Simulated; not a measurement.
# free-standing triangular Cr monolayer: which magnetic order is lowest

Wanted: the moments of free-standing triangular Cr monolayer and the energy of each order that was tried.

Program: an electronic-structure code. Level of theory: PBE; plane-wave spin-polarised DFT, collinear, PAW, relaxation of atoms; PAW set soft_1. Results are calculated unless marked as measured.

## 1. Starting point

The cell holds 1 atom: 1 Cr. Its edges and angles: a = 2.432 Å, b = 2.432 Å, c = 14.000 Å, α = 90.0°, β = 90.0°, γ = 120.0°. model lattice. Vacuum lies along c.

Coordinates:

```cif
data_structure
_symmetry_space_group_name_H-M 'P 1'
_symmetry_Int_Tables_number 1
_cell_length_a 2.4320
_cell_length_b 2.4320
_cell_length_c 14.0000
_cell_angle_alpha 90.000
_cell_angle_beta 90.000
_cell_angle_gamma 120.000
_cell_volume 71.71
loop_
_atom_site_label
_atom_site_type_symbol
_atom_site_fract_x
_atom_site_fract_y
_atom_site_fract_z
_atom_site_occupancy
Cr1 Cr 0.00000 0.00000 0.50000 1
```

## 2. A first, coarse relaxation

The input, input.yaml:

```yaml
crystal:
  lattice:
    - [2.432, 0.0, 0.0]
    - [-1.216, 2.106174, 0.0]
    - [0.0, 0.0, 14.0]
  atoms:
    - { symbol: Cr, position: [0.0, 0.0, 0.5], spin: 2.5 }
magnetization:
  spin_polarized: true
kpoints:
  mp_grid: { grid: [10, 10, 1] }
hamiltonian:
  xc: pbe
  pseudopotentials: { kind: paw, paw: { folder: soft_1 } }
scf:
  occupations: { method: fermi_dirac, width: 0.1 }
  lower_state_search: "off"
relax:
  adjacent_minimum: "off"
  f_tol: 0.05
  max_steps: 40
```

On the command line:

```console
$ dft run input.yaml --threads 4 --pin off --max-ram 8192MiB --backend cpu --events-out ev --progress --plain --runs-dir out
```

Numbers of over 12 decimals in the logs are rounded to 6 here.

The program printed:

```text
Engine: dft, aarch64-unknown-linux-gnu
Pseudopotentials: kind: paw
Pseudopotential: Cr, paw, valence charge 14, recommended cutoff 420 eV (normal), soft_1/Cr.paw
Functional definition: PBE
  parameter kappa = 0.804
  parameter beta = 0.066725
  exchange = pbe_x(kappa = kappa, mu = beta*pi^2/3)
  correlation = pbe_c(beta = beta)
Crystal: 1 atoms, lattice volume = 71.711 Å³
Basis set: ecut = 420 eV, 1373 PW (Γ), exchange–correlation on 36×36×192 points (8 copies of the dense FFT grid, shifted against one another)
Bands: 13, of which v1, the nominal top of the filled ones, is band 7 counted from 1 (6 counted from 0)
Symmetry: 24 space group operations
Space group: P6/mmm (ITA 191), of the structure as read, at distance tolerance 4.2e-5 Å
Magnetic group: BNS 191.233 (UNI 1463), of the structure as read, at distance tolerance 4.2e-5 Å
k-points: 14 of 100
Non-local potential: Cr, projectors of the file, l = 0: 3, l = 1: 2, l = 2: 3, l = 3: 1
PAW form: soft (Blöchl's): semilocal exchange-correlation on the pseudo side does not see the compensation charge
PAW one-centre angular grid: Cr, 590 points (default); XC on 64 Gauss nodes
Initial density: superposition of atomic densities (neutral atoms: chi_scale 0, normalization atom)
Starting moments: Σ|m| = 2.5 μB on 1 of 1 site
Initial wavefunctions: pseudopotential atomic-orbital guess
Functional: x = pbe(κ = 0.804, μ = 0.219515), c = pbe(β = 0.066725)
SCF iter   1: F=—  HF=-3375.792872 eV  |F-HF|=—  |Δ(HF+E_count)|=         —  Δρ=9.41e-2 (↑9.41e-2 ↓3.29e-2)  dr2=3.52e0  dr2_m=2.29e0  M=1.258 μB ∫|m|=1.259 μB  β_m=0.30  ethr=3.10e-3  ⟨swp⟩=6.0  Hψ=2049  notcnv=0
preconditioner: auto → LDOS  [metal: Δε(μ)=0.054 eV  Ē_g=6.998 eV  σ=0.100 eV  W_gap=0.13  n_scr=8 (ndim 8)  ℏωp=10.7 eV  f_vac=0.657  D(μ)=2.35/eV (n_scr^D=10)]
spin=Collinear: LDOS preconditioning applied to the charge; magnetization (m = ρ↑ − ρ↓) channel mixes plain (no charge-response kernel on spin).
SCF iter   2: F=—  HF=-3375.316515 eV  |F-HF|=—  |Δ(HF+E_count)|=   4.76e-1  Δρ=5.45e-2 (↑5.45e-2 ↓2.76e-2)  dr2=9.16e-1  dr2_m=9.89e-1  M=1.371 μB ∫|m|=1.372 μB  β_m=0.30  ethr=3.10e-3  ⟨swp⟩=3.2  Hψ=956  notcnv=0  defer=5
SCF iter   3: F=—  HF=-3375.190218 eV  |F-HF|=—  |Δ(HF+E_count)|=   1.26e-1  Δρ=2.50e-2 (↑2.36e-2 ↓2.50e-2)  dr2=5.98e-2  dr2_m=3.63e-1  M=1.484 μB ∫|m|=1.485 μB  β_m=0.30  ethr=3.10e-3  ⟨swp⟩=2.6  Hψ=664  notcnv=0  defer=5
SCF iter   4: F=—  HF=-3375.281971 eV  |F-HF|=—  |Δ(HF+E_count)|=   9.18e-2  Δρ=2.19e-2 (↑2.19e-2 ↓1.88e-2)  dr2=1.68e-2  dr2_m=2.67e-1  M=1.394 μB ∫|m|=1.395 μB  β_m=0.30  ethr=4.27e-4  ⟨swp⟩=2.9  Hψ=852  notcnv=0  defer=1
SCF iter   5: F=—  HF=-3375.324922 eV  |F-HF|=—  |Δ(HF+E_count)|=   4.30e-2  Δρ=1.66e-2 (↑1.49e-2 ↓1.66e-2)  dr2=3.75e-3  dr2_m=1.63e-1  M=1.353 μB ∫|m|=1.354 μB  β_m=0.30  ethr=1.20e-4  ⟨swp⟩=2.2  Hψ=656  notcnv=0  defer=1
SCF iter   6: F=—  HF=-3375.348647 eV  |F-HF|=—  |Δ(HF+E_count)|=   2.37e-2  Δρ=1.44e-2 (↑1.44e-2 ↓1.36e-2)  dr2=7.38e-4  dr2_m=1.29e-1  M=1.280 μB ∫|m|=1.281 μB  β_m=0.30  ethr=2.68e-5  ⟨swp⟩=2.7  Hψ=675  notcnv=0  defer=1
SCF iter   7: F=—  HF=-3375.364356 eV  |F-HF|=—  |Δ(HF+E_count)|=   1.57e-2  Δρ=1.19e-2 (↑1.08e-2 ↓1.19e-2)  dr2=1.18e-3  dr2_m=8.48e-2  M=1.241 μB ∫|m|=1.242 μB  β_m=0.30  ethr=5.27e-6  ⟨swp⟩=2.5  Hψ=717  notcnv=0  defer=1
SCF iter   8: F=—  HF=-3375.374794 eV  |F-HF|=—  |Δ(HF+E_count)|=   1.04e-2  Δρ=1.04e-2 (↑1.04e-2 ↓9.96e-3)  dr2=2.28e-4  dr2_m=6.81e-2  M=1.185 μB ∫|m|=1.185 μB  β_m=0.30  ethr=5.27e-6  ⟨swp⟩=2.4  Hψ=660  notcnv=0  defer=1
SCF iter   9: F=—  HF=-3375.382870 eV  |F-HF|=—  |Δ(HF+E_count)|=   8.08e-3  Δρ=9.00e-3 (↑9.00e-3 ↓8.66e-3)  dr2=1.71e-4  dr2_m=5.12e-2  M=1.140 μB ∫|m|=1.141 μB  β_m=0.30  ethr=1.63e-6  ⟨swp⟩=2.2  Hψ=578  notcnv=0  defer=1
SCF iter  10: F=—  HF=-3375.388994 eV  |F-HF|=—  |Δ(HF+E_count)|=   6.12e-3  Δρ=7.71e-3 (↑7.42e-3 ↓7.71e-3)  dr2=1.27e-4  dr2_m=3.76e-2  M=1.102 μB ∫|m|=1.103 μB  β_m=0.30  ethr=1.22e-6  ⟨swp⟩=2.2  Hψ=684  notcnv=0  defer=1
[...]
spin-set hold released at iteration 10 (site moments contracting): the magnetisation degrees of freedom join the quasi-Newton model from the next iteration; the mixer history was flushed
[...]
SCF iter  21: F=—  HF=-3375.430323 eV  |F-HF|=—  |Δ(HF+E_count)|=   1.06e-7  Δρ=2.42e-5 (↑2.33e-5 ↓2.42e-5)  dr2=5.47e-7  dr2_m=1.24e-7  M=-0.003 μB ∫|m|=0.003 μB  β_m=0.83  ethr=1.69e-8  ⟨swp⟩=2.9  Hψ=614  notcnv=0  defer=1
SCF iter  22: F=—  HF=-3375.430323 eV  |F-HF|=—  |Δ(HF+E_count)|=   4.51e-7  Δρ=1.52e-5 (↑1.52e-5 ↓5.45e-6)  dr2=2.47e-7  dr2_m=3.38e-8  M=0.001 μB ∫|m|=0.001 μB  β_m=0.92  ethr=3.91e-9  ⟨swp⟩=2.0  Hψ=580  notcnv=0  defer=1
SCF iter  23: F=—  HF=-3375.430323 eV  |F-HF|=—  |Δ(HF+E_count)|=   9.34e-8  Δρ=1.45e-5 (↑1.45e-5 ↓4.69e-6)  dr2=1.53e-7  dr2_m=3.87e-8  M=-0.002 μB ∫|m|=0.002 μB  β_m=0.91  ethr=1.76e-9  ⟨swp⟩=2.1  Hψ=610  notcnv=0  defer=1
iter 24 did not close the SCF: its close was put off for a magnetic moment that had not settled (scf_convergence_deferred on its scf_iter line)
SCF iter  24: F=-3375.430323 eV  HF=-3375.430323 eV  |F-HF|=1.82e-8  |Δ(HF+E_count)|=   1.14e-7  Δρ=7.18e-6 (↑7.18e-6 ↓2.37e-6)  dr2=3.50e-8  dr2_m=1.05e-8  M=-0.001 μB ∫|m|=0.001 μB  β_m=0.95  ethr=7.14e-10  ⟨swp⟩=4.1  Hψ=979  notcnv=0
iter 25 did not close the SCF: its close was put off for a magnetic moment that had not settled (scf_convergence_deferred on its scf_iter line)
SCF iter  25: F=-3375.430323 eV  HF=-3375.430323 eV  |F-HF|=2.15e-9  |Δ(HF+E_count)|=   4.20e-8  Δρ=2.12e-6 (↑2.12e-6 ↓7.14e-7)  dr2=3.35e-9  dr2_m=8.05e-10  M=-0.000 μB ∫|m|=0.000 μB  β_m=0.85  ethr=2.50e-10  ⟨swp⟩=2.0  Hψ=1225  notcnv=0
iter 26 did not close the SCF: its close was put off for a magnetic moment that had not settled (scf_convergence_deferred on its scf_iter line)
SCF iter  26: F=-3375.430323 eV  HF=-3375.430323 eV  |F-HF|=4.96e-11  |Δ(HF+E_count)|=   3.20e-9  Δρ=2.86e-7 (↑2.86e-7 ↓9.69e-8)  dr2=5.89e-11  dr2_m=1.58e-11  M=-0.000 μB ∫|m|=0.000 μB  β_m=0.93  ethr=2.39e-11  ⟨swp⟩=1.9  Hψ=1058  notcnv=0
SCF iter  27: F=-3375.430323 eV  HF=-3375.430323 eV  |F-HF|=4.55e-13  |Δ(HF+E_count)|=  5.23e-11  Δρ=2.48e-8 (↑2.48e-8 ↓9.12e-9)  dr2=4.24e-13  dr2_m=1.17e-13  M=-0.000 μB ∫|m|=0.000 μB  ethr=1.00e-12  ⟨swp⟩=1.0  Hψ=1026  notcnv=0
WARN: the starting moments were not kept: the SCF closed with an absolute magnetisation of 3.3e-6 μB, where they sum to 2.5 μB in size (1 site). That is at most 0.1 of that sum. Measured as dr2_m measures the in/out step, that magnetisation stands 7.1e-12 eV from none, at or under the dr2_threshold of 1.0e-7 eV: it is no larger than a step whose dr2_m would equal this threshold. The system may hold no moment; this SC [...]
SCF 1 converged in 27 iterations: F = -3375.430323 eV  dr2 = 4.24e-13
[...]
relax step   1: F+E_penalty+E_count = -3375.43032305 eV  Δ(F+E_penalty+E_count) = +0.000e0 eV  max|allowed force component| = 0.000e0 eV/Å  Δτ_max = 0.0000 Å  (27 SCF iters, accepted)
SCF converged after 27 iterations
Magnetization: -0.0000 μB (7.0000 up, 7.0000 down)
Absolute magnetization: 0.0000 μB (∫|ρ↑−ρ↓|, with the PAW one-centre terms)
Spin contamination: 0.0000 ħ² per cell (⟨S²⟩ above its minimum at these occupations)
Per-site moments (μB) at R_I (Å): [(-2.520548450498136e-6, 1.003200)]
Free energy (F): -3375.430323 eV
Harris-Foulkes:  -3375.430323 eV  (|F-HF|=4.55e-13)
Internal energy: -3375.356486 eV  (E = F + TS)
E sigma→0 (E₀):  -3375.393404 eV
Entropy (-TS):   -0.073837 eV (-73.837 meV/atom)
Fermi energy:    -1.164172 eV
--- Per-component energies (eV) ---
  E_band       = -425.389712
  E_kinetic    = 300.920004
  E_local      = -7608.779493  (includes V_loc(G=0)·N_el)
  E_nonlocal   = 44.673572
  E_hartree    = 3627.483827
  E_xc         = -113.459858
  E_vxc        = -144.178421  (∫ρ·V_xc dr)
  E_paw        = -1220.388428  (= ΣΔE_a)
  E_vpaw       = -272.993893  (= ΣTr[D̂ρ^β])
  E_aug_tail   = 0.000914  (compensation charges beyond the density's cutoff)
  E_ewald      = 1594.192976
  E_smearing   = -0.073837  (= −TS)
  E_closure    = -0.000000  (closes the sum)
  Σ components = -3375.430323   (vs F -3375.430323, Δ=0.00e0)
--- Forces (eV/Å), atoms counted from 1 ---
  atom   1  Cr     0.00000000    -0.00000000     0.00000000
  max |Σ_I F_I| component: 2.63e-31 eV/Å
--- Relaxed structure (1 steps of the walk, 1 accepted, 0 SCFs on fresh bases) ---
  F+E_penalty+E_count = -3375.43032305 eV   max|allowed force component| = 0.000e0 eV/Å
  atoms:
    - { symbol: Cr, position: [0.0, 0.0, 0.5] }
```

Wall time 2.1 s (4 threads of Arm Neoverse V1, shared host); peak memory 0.3 GiB; 5.6 s of CPU time.

The forces vanish from the start, and no atom moves.

## 3. Relaxing the structure

input.yaml, the sections that differ from step 2:

```yaml
crystal:
  lattice:
    - [2.43200013, 0.0, 0.0]
    - [-1.21600006, 2.10617389, 0.0]
    - [0.0, 0.0, 14.0]
  atoms:
    - { symbol: Cr, position: [0.0, 0.0, 0.5], spin: 2.5 }
kpoints:
  mp_grid: { grid: [16, 16, 1] }
relax:
  adjacent_minimum: "off"
  f_tol: 0.01
  max_steps: 60
# magnetization, hamiltonian, scf: as in step 2
```

The program printed:

```text
[...]
Crystal: 1 atoms, lattice volume = 71.711 Å³
Basis set: ecut = 420 eV, 1373 PW (Γ), exchange–correlation on 36×36×192 points (8 copies of the dense FFT grid, shifted against one another)
Bands: 13, of which v1, the nominal top of the filled ones, is band 7 counted from 1 (6 counted from 0)
[... 1 set-up line as in the run before ...]
[...]
k-points: 30 of 256
[...]
Starting moments: Σ|m| = 2.5 μB on 1 of 1 site
[...]
SCF iter   1: F=—  HF=-3375.801295 eV  |F-HF|=—  |Δ(HF+E_count)|=         —  Δρ=9.63e-2 (↑9.63e-2 ↓3.37e-2)  dr2=3.70e0  dr2_m=2.40e0  M=1.228 μB ∫|m|=1.229 μB  β_m=0.30  ethr=3.10e-3  ⟨swp⟩=5.9  Hψ=4442  notcnv=0
[...]
SCF iter  23: F=-3375.453331 eV  HF=-3375.453331 eV  |F-HF|=3.64e-12  |Δ(HF+E_count)|=  4.80e-10  Δρ=6.04e-8 (↑6.04e-8 ↓2.40e-8)  dr2=2.35e-12  dr2_m=7.03e-13  M=-0.000 μB ∫|m|=0.000 μB  ethr=3.16e-12  ⟨swp⟩=1.0  Hψ=2332  notcnv=0
[...]
SCF 1 converged in 23 iterations: F = -3375.453331 eV  dr2 = 2.35e-12
[...]
relax step   1: F+E_penalty+E_count = -3375.45333124 eV  Δ(F+E_penalty+E_count) = +0.000e0 eV  max|allowed force component| = 0.000e0 eV/Å  Δτ_max = 0.0000 Å  (23 SCF iters, accepted)
SCF converged after 23 iterations
Magnetization: -0.0000 μB (7.0000 up, 7.0000 down)
Absolute magnetization: 0.0000 μB (∫|ρ↑−ρ↓|, with the PAW one-centre terms)
[...]
Per-site moments (μB) at R_I (Å): [(-5.15319409291309e-6, 1.003200)]
Free energy (F): -3375.453331 eV
[...]
Internal energy: -3375.386342 eV  (E = F + TS)
E sigma→0 (E₀):  -3375.419837 eV
Entropy (-TS):   -0.066989 eV (-66.989 meV/atom)
Fermi energy:    -1.133273 eV
[...]
--- Relaxed structure (1 steps of the walk, 1 accepted, 0 SCFs on fresh bases) ---
  F+E_penalty+E_count = -3375.45333124 eV   max|allowed force component| = 0.000e0 eV/Å
  atoms:
    - { symbol: Cr, position: [0.0, 0.0, 0.500000] }
```

The job ended after 2.3 s (4 threads; peak memory 0.33 GiB; 7.5 s of CPU time).

The forces vanish from the start, and no atom moves.

## 4. Start 1: ferro +

The first start has every moment pointing the same way.

input.yaml: that of step 3 with these lines changed.

```diff
@@ -17,5 +17,6 @@
   lower_state_search: "off"
-relax:
-  adjacent_minimum: "off"
-  f_tol: 0.01
-  max_steps: 60
+checkpoint:
+  write: ground.run
+  compress: false
+  write_wavefunctions: false
+  write_every: 100000
```

The program printed:

```text
[...]
Crystal: 1 atoms, lattice volume = 71.711 Å³
Basis set: ecut = 420 eV, 1373 PW (Γ)
Bands: 13, of which v1, the nominal top of the filled ones, is band 7 counted from 1 (6 counted from 0)
[... 1 set-up line as in the run before ...]
[...]
k-points: 30 of 256
[...]
Starting moments: Σ|m| = 2.5 μB on 1 of 1 site
[...]
SCF iter   1: F=—  HF=-3375.801287 eV  |F-HF|=—  |Δ(HF+E_count)|=         —  Δρ=9.63e-2 (↑9.63e-2 ↓3.37e-2)  dr2=3.70e0  dr2_m=2.40e0  M=1.228 μB ∫|m|=1.229 μB  β_m=0.30  ethr=3.10e-3  ⟨swp⟩=5.9  Hψ=4442  notcnv=0
[...]
SCF iter  23: F=-3375.453324 eV  HF=-3375.453324 eV  |F-HF|=3.64e-12  |Δ(HF+E_count)|=  3.11e-10  Δρ=8.00e-8 (↑8.00e-8 ↓4.31e-8)  dr2=1.10e-12  dr2_m=2.09e-12  M=-0.000 μB ∫|m|=0.000 μB  ethr=3.32e-12  ⟨swp⟩=1.1  Hψ=2364  notcnv=0
[...]
SCF 1 converged in 23 iterations: F = -3375.453324 eV  dr2 = 1.10e-12
[...]
SCF converged after 23 iterations
Magnetization: -0.0000 μB (7.0000 up, 7.0000 down)
Absolute magnetization: 0.0000 μB (∫|ρ↑−ρ↓|, with the PAW one-centre terms)
[...]
Per-site moments (μB) at R_I (Å): [(-8.372049946211682e-6, 1.003200)]
Free energy (F): -3375.453324 eV
[...]
Internal energy: -3375.386335 eV  (E = F + TS)
E sigma→0 (E₀):  -3375.419829 eV
Entropy (-TS):   -0.066989 eV (-66.989 meV/atom)
Fermi energy:    -1.133287 eV
[...]
```

Wall time 2 s (4 threads); peak memory 0.3 GiB; 6.9 s of CPU time.

The site moment vanishes on all atoms.

The run ends non-magnetic by the rule used here (no moment over 0.15 μB; the largest is 0.000).

## 5. Order 2, typed as antiferro q=(0,1/2,0) +−

Wavevectors q are in fractions of the reciprocal vectors of the first cell as typed.

Opposed moments come next; the k mesh has the same density, so that energies compare.

This order needs a doubled cell of 2 atoms.

input.yaml, the sections that differ from step 4:

```yaml
crystal:
  lattice:
    - [2.43200013, 0.0, 0.0]
    - [-2.43200012, 4.21234778, 0.0]
    - [0.0, 0.0, 14.0]
  atoms:
    - { symbol: Cr, position: [0.0, 0.0, 0.5], spin: 2.5 }
    - { symbol: Cr, position: [0.0, 0.5, 0.5], spin: -2.5 }
kpoints:
  mp_grid: { grid: [16, 8, 1] }
output:
  write_density: true
  write_potential: true
  elf: true
  volumetric_format: npy
# magnetization, hamiltonian, scf, checkpoint: as in step 4
```

The program printed:

```text
[...]
Crystal: 2 atoms, lattice volume = 143.422 Å³
Basis set: ecut = 420 eV, 2785 PW (Γ)
Bands: 21, of which v1, the nominal top of the filled ones, is band 14 counted from 1 (13 counted from 0)
Symmetry: 8 space group operations
[...]
k-points: 41 of 128
[...]
Starting moments: Σ|m| = 5 μB on 2 of 2 sites
Starting magnetic order: antiferromagnet; a translation exchanges its spin sublattices: spin-degenerate at every k-point
[...]
SCF iter   1: F=—  HF=-6752.362341 eV  |F-HF|=—  |Δ(HF+E_count)|=         —  Δρ=5.53e-2 (↑5.53e-2 ↓5.53e-2)  dr2=6.75e0  dr2_m=2.14e0  M=0.000 μB ∫|m|=3.605 μB  β_m=0.30  ethr=3.10e-3  ⟨swp⟩=6.9  Hψ=4401  notcnv=0
[...]
SCF iter  18: F=-6751.216629 eV  HF=-6751.216629 eV  |F-HF|=1.09e-8  |Δ(HF+E_count)|=   6.90e-7  Δρ=2.45e-6 (↑2.45e-6 ↓2.45e-6)  dr2=5.58e-9  dr2_m=5.29e-9  M=0.000 μB ∫|m|=5.277 μB  ethr=1.35e-10  ⟨swp⟩=4.9  Hψ=2898  notcnv=0
SCF 1 converged in 18 iterations: F = -6751.216629 eV  dr2 = 5.58e-9
[...]
WARN: The output density's exchange-correlation potential varies sharply where the density is thin. Do not read a vacuum level from v_tot or v_xc, or from such a field of the output density. On a cell that repeats whose density bears no net charge and no dipole along the vacuum's axis use v_es (v_loc + v_h of the components); under efield.dipole_correction with no amplitude use v_es + v_field, which holds any externa [...]
SCF converged after 18 iterations
Magnetization: 0.0000 μB (14.0000 up, 14.0000 down)
Absolute magnetization: 5.2771 μB (∫|ρ↑−ρ↓|)
[...]
Per-site moments (μB) at R_I (Å): [(2.220573, 1.003200), (-2.220573, 1.003200)]
Free energy (F): -6751.216629 eV
[...]
Internal energy: -6751.105376 eV  (E = F + TS)
E sigma→0 (E₀):  -6751.161003 eV
Entropy (-TS):   -0.111253 eV (-55.627 meV/atom)
Fermi energy:    -0.985481 eV
[...]
--- Band table (eV; the first three rows and the last of 82) ---
  k-point 0 ↑: bands = [... 10 lower, -2.9455, -2.5550, -1.2477, -0.7888, -0.7306, -0.2459, 0.7837, 1.5098, ... 3 higher]
  k-point 1 ↑: bands = [... 10 lower, -2.8988, -2.5067, -1.1597, -0.8921, -0.8008, -0.2400, 0.7133, 1.6006, ... 3 higher]
  k-point 2 ↑: bands = [... 10 lower, -2.7714, -2.3810, -1.1891, -0.9909, -0.9185, -0.2256, 0.3656, 0.6386, ... 3 higher]
  k-point 40 ↓: bands = [... 10 lower, -2.1239, -1.7604, -1.3683, -1.2805, -1.1712, -1.0676, 0.7507, 1.5301, ... 3 higher]
```

The job ended after 5.4 s (4 threads; peak memory 0.57 GiB).

Site moment by atom:

| atom | site moment (μB) |
| --- | --- |
| Cr1 | 2.22 |
| Cr2 | -2.22 |

The run ends antiferromagnetic, with moments up to 2.22 μB, 155 meV an atom below the first run in free energy.

## 6. The states side by side

Lowest of the starts tried; no proof of the ground state; «order kept» is no where a typed moment turned over or fell under 0.15 μB. Ranking, by row:

| typed order | final state | order kept | energy over the lowest (meV an atom) | energy (meV a magnetic atom) | largest moment (μB) | net moment (μB a cell) | atoms |
| --- | --- | --- | --- | --- | --- | --- | --- |
| antiferro q=(0,1/2,0) +- | antiferromagnetic | yes | 0 | 0 | 2.221 | 0 | 2 |
| ferro + | non-magnetic | no | 155 | 155 | 0 | 0 | 1 |

## 7. What came out

| Property | Result |
| --- | --- |
| lowest state found | antiferromagnetic (typed antiferro q=(0,1/2,0) +−) |
| largest site moment in that state | 2.22 μB |
| net moment a cell in that state | 0 μB |
| next state | non-magnetic, 155 meV a magnetic atom higher |

**Reading.** Of the runs that finished, the antiferromagnetic state from the start «antiferro q=(0,1/2,0) +−» lies lowest, with moments up to 2.22 μB, 155 meV a magnetic atom below the next, a non-magnetic state. That difference is the free energy gained by forming the moments at this smearing; at zero width it is larger. 1 of 2 starts lost or turned typed moments, so their energies belong to the state reached, not the one typed. A coupling run on the lowest state with moments reads a negative rotation (-186 meV a cell at q = (0.36, -0.36, 0.00) of its cell, a point of a coarse mesh), so another order, collinear or not, may lie lower; for orders in the ranking the self-consistent energies outweigh this reading.

To bear in mind: Only free energies at a smearing of 0.1 eV are compared; with states at the Fermi level the differences shift at zero width. Only 2 distinct end states were reached, which is no proof of the ground state: further patterns and wavevectors are not in the ranking. The program's own search for lower states was off in the run that this rests on.

[Logs and program files are shortened in this print: banners, set-up blocks, solver, clock and traceback lines can be left out without a mark of their own.]

[Logs are printed without paths, hosts, clocks, repeated set-up lines and the standing remarks that a program may print on its own settings, such as how far it seeks lower states.]

[Hosts, paths, dates, database ids (printed as entryN), source tags and the programs' standing remarks are cut or masked in the printed files.]

[Where a cell is said to come from a database of computed structures, the database is the Materials Project.]
